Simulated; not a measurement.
# Photoemission of NH bridging a bond of graphene in every 18 sites, part 3 of 3

Aim: core-level components, unfolded bands and work function of NH bridging a bond of graphene in every 18 sites.

DFT, PBE, plane-wave PAW, default files, scalar-relativistic.

So far, work function, upper face (eV): step 2 (the plain sheet) 4.25; step 3 (relaxation) 4.32; step 4 (bands, DOS and potential) 4.32.

In doubt: the core-hole state may not be the lowest (step 5), which bears on core levels.

### 5. Core holes (continued)

Each level is the free energy with the hole less that without it. The electron stays in the lowest empty state, so these are excitation energies, not binding energies. The hole's nearest image is 7.4 Å away.

```tsv
atom	region	shell	level (eV)	shift (eV)	potential at nucleus, shift (V)	j lines (eV)	doubts
N2	1.0 Å from H1	1s	397.93	-	+0.00	-	seeded moment not kept, stability check not made
C3	4.1 Å from H1	1s	283.75	-1.37	-1.23	-	seeded moment not kept, stability check not made
C8	3.3 Å from H1	1s	283.39	-1.73	-1.27	-	stability check not made
C16	3.3 Å from H1	1s	283.39	-1.73	-1.27	-	stability check not made
C17	2.0 Å from H1	1s	285.12	+0.00	+0.00	-	seeded moment not kept, stability check not made
```

Shifts count from the last listed atom of each element. With the electron kept in the cell, its attraction to the hole differs by site and enters these shifts. A higher potential at the nucleus binds core electrons more tightly, so that column is a rough initial-state shift.

The C 1s lines of the listed atoms alone (other atoms of the cell aren't counted), as Gaussians 0.3 eV wide, no depth weighting. The intensity by C 1s level; read off at these points:

C 1s level (eV), intensity (%) and a bar:
```
   282.80          0 
   283.00          1 
   283.20         33 ##########
   283.40        100 ##############################
   283.60         50 ###############
   283.80         46 ##############
   284.00          7 ##
   284.20          0 
   284.40          0 
   284.60          0 
   284.80          2 #
   285.00         31 #########
   285.12         49 ###############
   285.20         42 #############
   285.40          5 #
   285.60          0 
   285.80          0
```

No moment survives the cycle: this start ends non-magnetic.

### 6. Other settings

This step: DFT, RPBE, plane-wave PAW, default files, scalar-relativistic; changed: basis.ecutrho_ratio = 8, accuracy = "low", hamiltonian.xc = "rpbe".

Other settings are tried.

File input.yaml:

```yaml
crystal:
  lattice:
    - [7.401, 0.0, 0.0]
    - [-3.7005, 6.4094540134, 0.0]
    - [0.0, 0.0, 16.3694551925]
  atoms:
    - { symbol: H, position: [0.3325389562, 0.9490243854, 0.5515305678], spin: 0.3 }
    - { symbol: "N", position: [0.3325189151, 0.8210741239, 0.5271208387], spin: 0.3 }
    - { symbol: C, position: [0.8879759585, 0.438120351, 0.4237157303] }
    - { symbol: C, position: [0.1076690216, 0.8856305137, 0.430231945], spin: 0.3 }
    - { symbol: C, position: [0.5561712266, 0.4397720157, 0.4251922131] }
    - { symbol: C, position: [0.5573484259, 0.1104667634, 0.4302160268], spin: 0.3 }
    - { symbol: C, position: [0.4454059753, 0.5518042508, 0.4285924601], spin: 0.3 }
    - { symbol: C, position: [0.1070341893, 0.5443606105, 0.4303264982], spin: 0.3 }
    - { symbol: C, position: [0.2196124913, 0.4389111382, 0.4285936669] }
    - { symbol: C, position: [0.2197405131, 0.1041290271, 0.4282669381] }
    - { symbol: C, position: [0.1088455645, 0.2161139372, 0.4251951531] }
    - { symbol: C, position: [0.2132043446, 0.7679952549, 0.4491298885], spin: 0.3 }
    - { symbol: C, position: [0.7765397553, 0.5498523866, 0.424396654] }
    - { symbol: C, position: [0.7769701198, 0.2171882538, 0.4237721478], spin: 0.3 }
    - { symbol: C, position: [0.8880569059, 0.7727304201, 0.4237781601] }
    - { symbol: C, position: [0.557983607, 0.769834636, 0.4302987171], spin: 0.3 }
    - { symbol: C, position: [0.4518231389, 0.8872980966, 0.4491084032], spin: 0.3 }
    - { symbol: C, position: [0.4452727951, 0.2168943065, 0.4282684848], spin: 0.3 }
    - { symbol: C, position: [0.7770487462, 0.8826602249, 0.4237011769], spin: 0.3 }
    - { symbol: C, position: [0.8884802866, 0.1058276127, 0.4243890843] }
magnetization:
  spin_polarized: true
kpoints:
  mp_grid: { grid: [6, 6, 1] }
scf:
  occupations: { method: fermi_dirac, width: 0.03 }
  n_extra_bands: 16
hamiltonian:
  xc: rpbe
  pseudopotentials: { kind: paw }
output:
  forces: true
  write_potential: true
  volumetric_format: []
  dos:
    projected:
      site_lists:
        centre: [16, 0, 1, 15, 5, 11]
        next_shell: [6, 7, 13, 17, 18, 3, 9, 8, 19]
        far: [4, 14, 10, 12, 2]
    de: 0.05
    e_range: [-30, 12]
    method: { smearing: { sigma: 0.15, scheme: gaussian } }
efield:
  axis: 3
  dipole_correction: true
basis:
  ecutrho_ratio: 8
accuracy: low
```

Started as:

```
$ dft run input.yaml --threads 4 --pin off --max-ram 12288MiB --backend cpu --events-out ev --progress --plain --runs-dir out
```

Elapsed: 2.5 min, on 4 threads of Arm Neoverse V2, shared host; peak memory 2.6 GiB; 9.9 min of CPU time.

Residual by cycle:

cycle, log10 residual and a bar from the least value:
```
        1        1.4 ##############################
        3       -0.6 #########################
        4       -1.1 #######################
        6       -2.9 ###################
        8       -4.2 ###############
       10       -3.5 #################
       11       -4.6 ##############
       13       -5.5 ############
       15       -7.2 #######
       17       -8.1 #####
       18       -8.8 ###
       20      -10.1
```

The run finished with changed settings (basis.ecutrho_ratio = 8, accuracy = "low" and hamiltonian.xc = "rpbe"); it serves as a test.

Side by side:

```tsv
quantity	this run	sound run	difference
smearing term TS (eV)	0.0012879	0.0012901	-2.1e-6
Fermi energy (eV)	-1.7049	-1.8212	0.116
magnetization (μB)	7.462e-7	4.879e-7	2.6e-7
absolute magnetization (μB)	2.050e-5	1.394e-5	6.6e-6
work function, upper face (eV)	4.2067	4.3207	-0.114
work function, lower face (eV)	4.1332	4.255	-0.122
```

The two runs differ clearly in the work function, lower face: 4.13 eV against 4.25 eV.

### 7. Outcome

- work function: 4.32 eV (other face 4.25 eV)
- change from the clean face: +0.07 eV
- C core shifts among the listed atoms, from the last listed one: -1.73 to +0.00 eV

In words: The Fermi level of NH bridging a bond of graphene in every 18 sites lies 4.32 eV (other face 4.25 eV) below the vacuum, a change of +0.07 eV from the clean face. Core shifts: C -1.73 to +0.00 eV. Among the sites run, the most bound C 1s level is that of C17 (2.0 Å from H1), bonded to 3 C and 1 N; the least bound, 1.73 eV shallower, that of C8 (3.3 Å from H1), tied with C16, bonded to 3 C. These are excitation energies with the electron kept in the cell, so its attraction to the hole, which differs by site, enters the order. At 21.2 eV the valence spectrum has its highest listed peaks within 10.2 eV at 1.1 eV (C 2p), 2.7 eV (C 2p), 6.3 eV (C 2p), 9.3 eV (C 2p) and 10.1 eV (C 2p). At 1486.7 eV the valence spectrum has its highest listed peaks within 22.4 eV at 14.9 eV (C 2s), 16.7 eV (C 2s), 17.5 eV (C 2s), 18.8 eV (C 2s) and 21.0 eV (mixed, N 2s leading). The shell named is the one with most of the intensity, cross sections included, not always the one with most states there. The k-mesh shows a small opening between filled and empty bands, but along the path they come within 0.05 eV of each other or close in steeply between the sampled points, which is below what this mesh and smearing resolve, so no gap is quoted; energies count from the top of the filled bands on the mesh, a little under the Fermi level.

[Logs are printed without paths, hosts, clocks, repeated set-up lines and the standing remarks that a program may print on its own settings, such as how far it seeks lower states.]

[Hosts, paths, dates, database ids (printed as entryN), source tags and the programs' standing remarks are cut or masked in the printed files.]

[Maps of the electrostatic potential energy from the program leave out the sawtooth potential of an applied field or a dipole correction, so their vacuum need not be flat; work functions include it.]
